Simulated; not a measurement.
# Dielectric response of LiBr (001) films, part 4 of 5

Wanted: ε of rocksalt LiBr (001) by finite fields on slabs, and the band edges against the vacuum where run.

Plane-wave DFT, r2SCAN, built-in PAW.

So far, gap on the k-mesh (eV): step 2 (relaxing the film, 6 atoms, units 3) 5.68; step 12 (single point, 10 atoms, units 5, field 0.1 V/Å) 5.46; step 13 (single point, 10 atoms, units 5, field -0.1 V/Å) 5.46; step 15 (field on, atoms free, 10 atoms, units 5, field 0.05 V/Å) 5.72; step 16 (relaxing in the field, 10 atoms, units 5, field -0.05 V/Å) 5.72.

**18. Relaxing the film, 16 atoms, units 8**

This step: plane-wave DFT, r2SCAN, built-in PAW.

System of this step: LiBr (001), 8 units. The cell holds 16 atoms: 8 Li and 8 Br. Cell: a = 3.889 Å, b = 3.889 Å, c = 37.250 Å, α = 90.0°, β = 90.0°, γ = 90.0°. It derives from LiBr (rocksalt LiBr). Vacuum lies along c.

The next thickness, treated alike, so that differences show the interior and the faces cancel.

File input.yaml:

```yaml
crystal:
  lattice:
    - [3.8890873, 0.0, 0.0]
    - [0.0, 3.8890873, 0.0]
    - [0.0, 0.0, 37.25]
  atoms:
    - { symbol: Li, position: [0.5, 0.5, 0.2416107383] }
    - { symbol: Br, position: [0.0, 0.0, 0.2416107383] }
    - { symbol: Li, position: [0.0, 0.0, 0.3154362416] }
    - { symbol: Br, position: [0.5, 0.5, 0.3154362416] }
    - { symbol: Li, position: [0.5, 0.5, 0.389261745] }
    - { symbol: Br, position: [0.0, 0.0, 0.389261745] }
    - { symbol: Li, position: [0.0, 0.0, 0.4630872483] }
    - { symbol: Br, position: [0.5, 0.5, 0.4630872483] }
    - { symbol: Li, position: [0.5, 0.5, 0.5369127517] }
    - { symbol: Br, position: [0.0, 0.0, 0.5369127517] }
    - { symbol: Li, position: [0.0, 0.0, 0.610738255] }
    - { symbol: Br, position: [0.5, 0.5, 0.610738255] }
    - { symbol: Li, position: [0.5, 0.5, 0.6845637584] }
    - { symbol: Br, position: [0.0, 0.0, 0.6845637584] }
    - { symbol: Li, position: [0.0, 0.0, 0.7583892617] }
    - { symbol: Br, position: [0.5, 0.5, 0.7583892617] }
kpoints:
  mp_grid: { grid: [8, 8, 1] }
hamiltonian:
  xc: r2scan
scf:
  occupations: { method: fixed }
  convergence: { dr2_threshold: 1.0e-09 }
efield:
  axis: 3
  dipole_correction: true
  ramp_position: 0.97
  ramp_width: 0.06
relax:
  f_tol: 0.003
  max_steps: 100
output:
  write_potential: true
  write_density: true
  volumetric_format: npy
```

Run with:

```
> dft run input.yaml --threads 4 --pin off --max-ram 8192MiB --backend cpu --events-out ev --progress --plain --runs-dir out
```

Numbers of over 12 decimals in the logs are rounded to 6 here.

The log of the run:

```text
[...]
Crystal: 16 atoms, lattice volume = 563.406 Å³
Basis set: ecut = 500 eV, 14231 PW (Γ), exchange–correlation on 120×120×1152 points (64 copies of the dense FFT grid, shifted against one another)
Bands: 56, of which v1, the nominal top of the filled ones, is band 40 counted from 1 (39 counted from 0)
Symmetry: 8 space group operations
k-points: 15 of 64
[...]
- { symbol: Li, position: [0.5, 0.5, 0.537010] }
    - { symbol: Br, position: [0, 0.0, 0.536601] }
    - { symbol: Li, position: [0, 0.0, 0.609360] }
    - { symbol: Br, position: [0.5, 0.5, 0.610226] }
    - { symbol: Li, position: [0.5, 0.5, 0.685636] }
    - { symbol: Br, position: [0, 0.0, 0.683049] }
    - { symbol: Li, position: [0, 0.0, 0.752548] }
    - { symbol: Br, position: [0.5, 0.5, 0.758456] }
[key lines of the parts left out:]
SCF converged after 4 iterations
Free energy (F): -24011.409319 eV
Fermi energy:    -1.840797 eV
Dipole field:    D = 0.000000 V/Å  (p = 0.000000 e·Å, saw-weighted, corrected)
Work function:   Φ+ = 6.9023 eV   Φ− = 6.9023 eV
```

Elapsed: 4.5 min, on 4 threads of Arm Neoverse N1, shared host; peak memory 2.2 GiB.

The steps of the relaxation:

```
step  energy less that of the first step (eV)  largest force component (eV/Å)
   1                                   0.0000                          0.2955
   2                                  -0.0310                          0.2670
   3                                  -0.0672                          0.0216
   4                                  -0.0683                          0.0063
   5                                  -0.0685                          0.0009
   6                                  -0.0685                          0.0009
```

Forces are held to the 8 operations that the run works with; a distortion that breaks them can't arise in this run.

The atoms that moved most (Å):

```csv
atom,dx,dy,dz,length
Li1,0.000,0.000,0.218,0.218
Li15,0.000,0.000,-0.218,0.218
Br14,0.000,0.000,-0.056,0.056
Br4,0.000,0.000,0.056,0.056
Li5,0.000,0.000,0.051,0.051
Li11,0.000,0.000,-0.051,0.051
Li13,0.000,0.000,0.040,0.040
Li3,0.000,0.000,-0.040,0.040
```

Running mean over 2.75 Å of the planar mean; the ramp of the sawtooth is left out. Electron's electrostatic potential energy less the highest filled level against z:

| z (Å) | electron's electrostatic potential energy less the highest filled level (eV) |
| --- | --- |
| 4 | 6.90 |
| 5 | 6.90 |
| 6 | 6.87 |
| 7 | 6.17 |
| 8 | 1.60 |
| 9 | -0.260 |
| 10 | -0.440 |
| 11 | -0.513 |
| 12 | -0.426 |
| 13 | -0.397 |
| 14 | -0.353 |
| 15 | -0.376 |
| 16 | -0.471 |
| 17 | -0.382 |
| 18 | -0.403 |
| 19 | -0.430 |
| 20 | -0.375 |
| 21 | -0.451 |
| 22 | -0.401 |
| 23 | -0.347 |
| 24 | -0.391 |
| 25 | -0.410 |
| 26 | -0.495 |
| 27 | -0.506 |
| 28 | -0.335 |
| 29 | 0.646 |
| 30 | 5.39 |
| 31 | 6.83 |
| 32 | 6.90 |
| 33 | 6.90 |

The relaxation took 6 steps and lowered the energy by 0.068 eV; the largest force on the free atoms ends at 8.5e-4 eV/Å.

The gap is 5.74 eV, with the valence edge 6.90 eV and the conduction edge 1.16 eV under the upper vacuum level.

**19. Comparing the runs**

Times are for 4 threads of Arm Neoverse N1, shared host. The runs compared:

```
no.  units  gap by band count (eV)  ionisation energy, upper face (eV)  electron affinity, upper face (eV)     time  memory (GiB)
  1      3                   5.681                               6.912                               1.231     57 s           1.2
  2      5                   5.733                               6.927                               1.194  1.9 min           1.5
  3      8                   5.742                               6.902                               1.160  4.5 min           2.2
```

The runs together. Table of valence density, planar mean by z:

```
z (Å)  3 (e/Å³)  5 (e/Å³)  8 (e/Å³)
  5.5    4.9e-5    4.8e-5    4.5e-5
  6.0    2.3e-4    2.3e-4    2.1e-4
  6.5   0.00112   0.00110   0.00101
  7.0   0.00533   0.00529   0.00488
  7.5    0.0248    0.0248    0.0229
  8.0     0.104     0.104    0.0973
  8.5     0.263     0.260     0.253
  9.0     0.472     0.453     0.437
  9.5     0.326     0.344     0.364
 10.0     0.111     0.113     0.119
 10.5    0.0792    0.0781    0.0765
 11.0     0.185     0.180     0.171
 11.5     0.414     0.441     0.433
 12.0     0.414     0.384     0.393
 12.5     0.185     0.192     0.201
 13.0    0.0792    0.0825    0.0843
 13.5     0.111     0.115     0.110
 14.0     0.326     0.277     0.264
 14.5     0.472     0.512     0.507
 15.0     0.263     0.278     0.294
 15.5     0.104     0.115     0.120
 16.0    0.0248    0.0827    0.0798
 16.5   0.00533     0.192     0.182
 17.0   0.00112     0.384     0.414
 17.5    2.3e-4     0.443     0.413
 18.0    4.9e-5     0.179     0.189
 18.5    1.0e-5    0.0775    0.0817
 19.0    2.3e-6     0.112     0.118
 19.5    6.5e-7     0.345     0.281
 20.0         0     0.451     0.502
 20.5   -6.8e-7     0.260     0.276
 21.0   -5.9e-7     0.104     0.113
 21.5         0    0.0247    0.0824
 22.0         0   0.00529     0.193
 22.5         0   0.00110     0.440
 23.0         0    2.3e-4     0.385
```

**20. The relaxed film, single point, 16 atoms, units 8**

The next thickness, treated alike, so that differences show the interior and the faces cancel.

File input.yaml:

```yaml
crystal:
  lattice:
    - [3.8890873, 0.0, 0.0]
    - [0.0, 3.8890873, 0.0]
    - [0.0, 0.0, 37.25]
  atoms:
    - { symbol: Li, position: [0.5, 0.5, 0.2474517964] }
    - { symbol: Br, position: [0.0, 0.0, 0.2415442876] }
    - { symbol: Li, position: [0.0, 0.0, 0.3143638955] }
    - { symbol: Br, position: [0.5, 0.5, 0.3169506436] }
    - { symbol: Li, position: [0.5, 0.5, 0.3906398226] }
    - { symbol: Br, position: [0.0, 0.0, 0.3897739852] }
    - { symbol: Li, position: [0.0, 0.0, 0.4629895991] }
    - { symbol: Br, position: [0.5, 0.5, 0.4633991829] }
    - { symbol: Li, position: [0.5, 0.5, 0.5370104011] }
    - { symbol: Br, position: [0.0, 0.0, 0.5366008168] }
    - { symbol: Li, position: [0.0, 0.0, 0.6093601778] }
    - { symbol: Br, position: [0.5, 0.5, 0.6102260143] }
    - { symbol: Li, position: [0.5, 0.5, 0.6856361051] }
    - { symbol: Br, position: [0.0, 0.0, 0.683049356] }
    - { symbol: Li, position: [0.0, 0.0, 0.752548204] }
    - { symbol: Br, position: [0.5, 0.5, 0.7584557121] }
kpoints:
  mp_grid: { grid: [8, 8, 1] }
hamiltonian:
  xc: r2scan
scf:
  occupations: { method: fixed }
  convergence: { dr2_threshold: 1.0e-09 }
efield:
  axis: 3
  dipole_correction: true
  ramp_position: 0.97
  ramp_width: 0.06
output:
  eigenvalues: true
  dos: { projected: true, e_range: [-7, 7] }
  write_potential: true
  write_density: true
  volumetric_format: npy
checkpoint:
  write: end8.run
  compress: false
  write_wavefunctions: false
```

The log of the run:

```text
[...]
Crystal: 16 atoms, lattice volume = 563.406 Å³
Basis set: ecut = 500 eV, 14231 PW (Γ), exchange–correlation on 120×120×1152 points (64 copies of the dense FFT grid, shifted against one another)
Bands: 56, of which v1, the nominal top of the filled ones, is band 40 counted from 1 (39 counted from 0)
Symmetry: 8 space group operations
k-points: 15 of 64
[...]
k-point 1: bands = [... 36 lower, -1.9322, -1.9305, -1.9023, -1.8408, 4.2121, 4.2349, 4.6551, 5.1057, ... 12 higher]
  k-point 2: bands = [... 36 lower, -2.0259, -1.9845, -1.9041, -1.8480, 4.7032, 4.7150, 5.0655, 5.1247, ... 12 higher]
  k-point 14: bands = [... 36 lower, -2.9395, -2.9395, -2.4670, -2.4670, 5.2284, 5.2284, 5.4060, 5.4060, ... 12 higher]
[key lines of the parts left out:]
SCF converged after 11 iterations
Free energy (F): -24011.409319 eV
Fermi energy:    -1.840797 eV
Dipole field:    D = -0.000000 V/Å  (p = -0.000000 e·Å, saw-weighted, corrected)
Work function:   Φ+ = 6.9023 eV   Φ− = 6.9023 eV
```

It took 82 s on 4 threads; peak memory 2.1 GiB; 5.4 min of CPU time.

Running mean over 2.75 Å of the planar mean; the ramp of the sawtooth is left out. Table of electron's electrostatic potential energy less the highest filled level by z:

z (Å), electron's electrostatic potential energy less the highest filled level (eV) and a bar from the least value:
```
        4       6.90 ##############################
        5       6.90 ##############################
        6       6.87 ##############################
        7       6.17 ###########################
        8       1.60 #########
        9      -0.26 #
       10      -0.44 
       11      -0.51 
       12      -0.43 
       13      -0.40 
       14      -0.35 #
       15      -0.38 #
       16      -0.47 
       17      -0.38 #
       18      -0.40 
       19      -0.43 
       20      -0.38 #
       21      -0.45 
       22      -0.40 
       23      -0.35 #
       24      -0.39 
       25      -0.41 
       26      -0.50 
       27      -0.51 
       28      -0.34 #
       29       0.65 #####
       30       5.39 ########################
       31       6.83 ##############################
       32       6.90 ##############################
       33       6.90 ##############################
```

The gap is 5.74 eV, with the valence edge 6.90 eV and the conduction edge 1.16 eV under the upper vacuum level.

**21. Atoms held, 16 atoms, units 8, field 0.1 V/Å**

Changes to input.yaml since step 20:

```diff
@@ -28,3 +28,3 @@
   occupations: { method: fixed }
-  convergence: { dr2_threshold: 1.0e-09 }
+  convergence: { dr2_threshold: 1.0e-10 }
 efield:
@@ -34,5 +34,4 @@
   ramp_width: 0.06
+  amplitude: 0.1
 output:
-  eigenvalues: true
-  dos: { projected: true, e_range: [-7, 7] }
   write_potential: true
@@ -40,5 +39 @@
   volumetric_format: npy
-checkpoint:
-  write: end8.run
-  compress: false
-  write_wavefunctions: false
```

The log of the run:

```text
[...]
Crystal: 16 atoms, lattice volume = 563.406 Å³
Basis set: ecut = 500 eV, 14231 PW (Γ), exchange–correlation on 120×120×1152 points (64 copies of the dense FFT grid, shifted against one another)
Bands: 56, of which v1, the nominal top of the filled ones, is band 40 counted from 1 (39 counted from 0)
Symmetry: 8 space group operations
k-points: 15 of 64
[...]
k-point 0: bands = [... 36 lower, -1.9109, -1.8464, -1.6981, -1.6981, 3.6099, 4.1818, 4.4440, 4.7508, ... 12 higher]
  k-point 1: bands = [... 36 lower, -1.8918, -1.8883, -1.7807, -1.6822, 3.8645, 4.5015, 4.6399, 4.9072, ... 12 higher]
  k-point 2: bands = [... 36 lower, -1.9800, -1.8859, -1.8580, -1.6481, 4.3285, 4.9517, 5.0463, 5.1680, ... 12 higher]
  k-point 14: bands = [... 36 lower, -2.9271, -2.8119, -2.7677, -2.1669, 4.9841, 5.2377, 5.4019, 5.5433, ... 12 higher]
[key lines of the parts left out:]
SCF converged after 11 iterations
Free energy (F): -24011.415747 eV
Fermi energy:    -1.603244 eV
Dipole field:    D = 0.041288 V/Å  (p = 0.128553 e·Å, saw-weighted, corrected)
```

Wall time 74 s (4 threads); peak memory 2.2 GiB.

The dipole is 0.129 e·Å, and the gap on the mesh 5.213 eV.

**22. Atoms held, 16 atoms, units 8, field -0.1 V/Å**

Changes to input.yaml since step 21:

```diff
@@ -34,3 +34,3 @@
   ramp_width: 0.06
-  amplitude: 0.1
+  amplitude: -0.1
 output:
```

The log of the run:

```text
[...]
Crystal: 16 atoms, lattice volume = 563.406 Å³
Basis set: ecut = 500 eV, 14231 PW (Γ), exchange–correlation on 120×120×1152 points (64 copies of the dense FFT grid, shifted against one another)
Bands: 56, of which v1, the nominal top of the filled ones, is band 40 counted from 1 (39 counted from 0)
Symmetry: 8 space group operations
k-points: 15 of 64
[...]
k-point 0: bands = [... 36 lower, -1.9109, -1.8464, -1.6981, -1.6981, 3.6099, 4.1818, 4.4440, 4.7508, ... 12 higher]
  k-point 1: bands = [... 36 lower, -1.8918, -1.8883, -1.7807, -1.6822, 3.8645, 4.5015, 4.6399, 4.9072, ... 12 higher]
  k-point 2: bands = [... 36 lower, -1.9800, -1.8859, -1.8580, -1.6481, 4.3285, 4.9517, 5.0463, 5.1680, ... 12 higher]
  k-point 14: bands = [... 36 lower, -2.9271, -2.8119, -2.7677, -2.1669, 4.9841, 5.2377, 5.4019, 5.5433, ... 12 higher]
[key lines of the parts left out:]
SCF converged after 11 iterations
Free energy (F): -24011.415747 eV
Fermi energy:    -1.603243 eV
Dipole field:    D = -0.041288 V/Å  (p = -0.128553 e·Å, saw-weighted, corrected)
```

Wall time 74 s (4 threads); peak memory 2.2 GiB; 4.9 min of CPU time.

The dipole is -0.129 e·Å, and the gap on the mesh 5.213 eV.

**23. Response with the atoms held, 16 atoms, units 8**

This step: plane-wave DFT, r2SCAN, built-in PAW; response to a field along the normal, atoms held.

Local field over the applied field, running mean. From the potentials at -0.1 and 0.1 V/Å; running mean over 2.75 Å, taken twice. Table of local field over applied field by z:

```csv
z (Å),local field over applied field
5,0.988
6,0.925
7,0.764
8,0.543
9,0.374
10,0.310
11,0.309
12,0.313
13,0.313
14,0.312
15,0.311
16,0.312
17,0.312
18,0.312
19,0.312
20,0.312
21,0.312
22,0.311
23,0.312
24,0.313
25,0.314
26,0.310
27,0.306
28,0.348
29,0.492
30,0.711
31,0.894
32,0.979
```

The induced dipole is that of a conductor 15.38 Å thick.

**24. Field on, atoms free, 16 atoms, units 8, field 0.05 V/Å**

This step: plane-wave DFT, r2SCAN, built-in PAW.

The same pair of relaxations in the field for this thickness.

Changes to input.yaml since step 22:

```diff
@@ -34,3 +34,6 @@
   ramp_width: 0.06
-  amplitude: -0.1
+  amplitude: 0.05
+relax:
+  f_tol: 0.0006
+  max_steps: 70
 output:
```

The log of the run:

```text
[...]
Crystal: 16 atoms, lattice volume = 563.406 Å³
Basis set: ecut = 500 eV, 14231 PW (Γ), exchange–correlation on 120×120×1152 points (64 copies of the dense FFT grid, shifted against one another)
Bands: 56, of which v1, the nominal top of the filled ones, is band 40 counted from 1 (39 counted from 0)
Symmetry: 8 space group operations
k-points: 15 of 64
[...]
- { symbol: Br, position: [0.5, 0.5, 0.463306] }
    - { symbol: Li, position: [0.5, 0.5, 0.537104] }
    - { symbol: Br, position: [0, 0.0, 0.536516] }
    - { symbol: Li, position: [0, 0.0, 0.609455] }
    - { symbol: Br, position: [0.5, 0.5, 0.610120] }
    - { symbol: Li, position: [0.5, 0.5, 0.685731] }
    - { symbol: Br, position: [0, 0.0, 0.682970] }
    - { symbol: Li, position: [0, 0.0, 0.752609] }
    - { symbol: Br, position: [0.5, 0.5, 0.758317] }
[key lines of the parts left out:]
SCF converged after 2 iterations
Free energy (F): -24011.411459 eV
Fermi energy:    -1.838024 eV
Dipole field:    D = 0.027484 V/Å  (p = 0.085573 e·Å, saw-weighted, corrected)
```

The job ended after 3.6 min (4 threads; peak memory 2.2 GiB; 14 min of CPU time).

The relaxation took 5 steps and lowered the energy by 5.3e-4 eV; the largest force on the free atoms ends at 1.5e-4 eV/Å.

The dipole is 0.0856 e·Å, and the gap on the mesh 5.711 eV.

**25. Field on, atoms free, 16 atoms, units 8, field -0.05 V/Å**

The opposite sign, again from the field-free geometry; the difference of the two cancels what relaxes without a field.

Changes to input.yaml since step 24:

```diff
@@ -34,3 +34,3 @@
   ramp_width: 0.06
-  amplitude: 0.05
+  amplitude: -0.05
 relax:
```

The log of the run:

```text
[...]
Crystal: 16 atoms, lattice volume = 563.406 Å³
Basis set: ecut = 500 eV, 14231 PW (Γ), exchange–correlation on 120×120×1152 points (64 copies of the dense FFT grid, shifted against one another)
Bands: 56, of which v1, the nominal top of the filled ones, is band 40 counted from 1 (39 counted from 0)
Symmetry: 8 space group operations
k-points: 15 of 64
[...]
- { symbol: Br, position: [0.5, 0.5, 0.463484] }
    - { symbol: Li, position: [0.5, 0.5, 0.536901] }
    - { symbol: Br, position: [0, 0.0, 0.536693] }
    - { symbol: Li, position: [0, 0.0, 0.609262] }
    - { symbol: Br, position: [0.5, 0.5, 0.610315] }
    - { symbol: Li, position: [0.5, 0.5, 0.685499] }
    - { symbol: Br, position: [0, 0.0, 0.683108] }
    - { symbol: Li, position: [0, 0.0, 0.752461] }
    - { symbol: Br, position: [0.5, 0.5, 0.758572] }
[key lines of the parts left out:]
SCF converged after 3 iterations
Free energy (F): -24011.411459 eV
Fermi energy:    -1.838011 eV
Dipole field:    D = -0.027480 V/Å  (p = -0.085561 e·Å, saw-weighted, corrected)
```

Wall time 4.3 min (4 threads); peak memory 2.2 GiB; 17 min of CPU time.

The relaxation took 6 steps and lowered the energy by 5.3e-4 eV; the largest force on the free atoms ends at 1.9e-4 eV/Å.

The dipole is -0.0856 e·Å, and the gap on the mesh 5.711 eV.

**26. Response with the atoms relaxed, 16 atoms, units 8**

This step: plane-wave DFT, r2SCAN, built-in PAW; response to a field along the normal, atoms relaxed.

Local field over the applied field, running mean. From the potentials at -0.05 and 0.05 V/Å; running mean over 2.75 Å, taken twice. Table of local field over applied field by z:

z (Å), local field over applied field and a bar from the least value:
```
        5      0.979 ##############################
        6      0.797 #########################
        7      0.681 #####################
        8      0.451 ##############
        9      0.380 ############
       10      0.085 ###
       11      0.016 #
       12     -0.009 #
       13      0.085 ###
       14      0.115 ####
       15      0.091 ####
       16      0.069 ###
       17      0.063 ###
       18      0.078 ###
       19      0.078 ###
       20      0.062 ###
       21      0.067 ###
       22      0.079 ###
       23      0.128 #####
       24      0.088 ###
       25      0.032 ##
       26     -0.027 
       27      0.064 ###
       28      0.303 ##########
       29      0.425 #############
       30      0.635 ####################
       31      0.755 #######################
       32      0.960 #############################
```

The induced dipole is that of a conductor 20.47 Å thick.

**27. Electronic ε from the series**

This step: plane-wave DFT, r2SCAN, built-in PAW; permittivity from the thickness series, atoms held.

Each added layer adds t(1 − 1/ε) to the dipole term, so the slope against thickness gives ε without a choice of where the film ends.

Numbers from this step:

```
slope                : 0.6864
intercept of the fit : 2.159 Å
ε of the interior    : 3.189
```

Table of equivalent conductor thickness by distance between the outer atoms:

| distance between the outer atoms (Å) | equivalent conductor thickness (Å) |
| --- | --- |
| 5.56 | 5.98 |
| 11.05 | 9.74 |
| 19.25 | 15.4 |

By hand, from the thinnest and the thickest film: slope = (15.380 − 5.981) / (19.255 − 5.562) = 0.686, so ε = 1/(1 − 0.686) = 3.19.

**28. Static ε from the series**

This step: plane-wave DFT, r2SCAN, built-in PAW; permittivity from the thickness series, atoms relaxed.

The same fit for the relaxed films. The nearer its slope lies to 1, the more ε hangs on small errors.

This step gave:

```
slope                : 0.9121
intercept of the fit : 2.888 Å
ε of the interior    : 11.38
```

Table of equivalent conductor thickness by distance between the outer atoms:

| distance between the outer atoms (Å) | equivalent conductor thickness (Å) |
| --- | --- |
| 5.56 | 8.00 |
| 11.05 | 12.9 |
| 19.25 | 20.5 |

By hand, from the thinnest and the thickest film: slope = (20.474 − 7.999) / (19.254 − 5.564) = 0.911, so ε = 1/(1 − 0.911) = 11.3. One nm of such a film has the capacitance of 3.9/11.3 = 0.35 nm of SiO₂ (its equivalent oxide thickness).

(Continued in part 5 of 5.)

[Logs are printed without paths, hosts, clocks, repeated set-up lines and the standing remarks that a program may print on its own settings, such as how far it seeks lower states.]

[Hosts, paths, dates, database ids (printed as entryN), source tags and the programs' standing remarks are cut or masked in the printed files.]

[Maps of the electrostatic potential energy from the program leave out the sawtooth potential of an applied field or a dipole correction, so their vacuum need not be flat; planar profiles and work functions include it.]
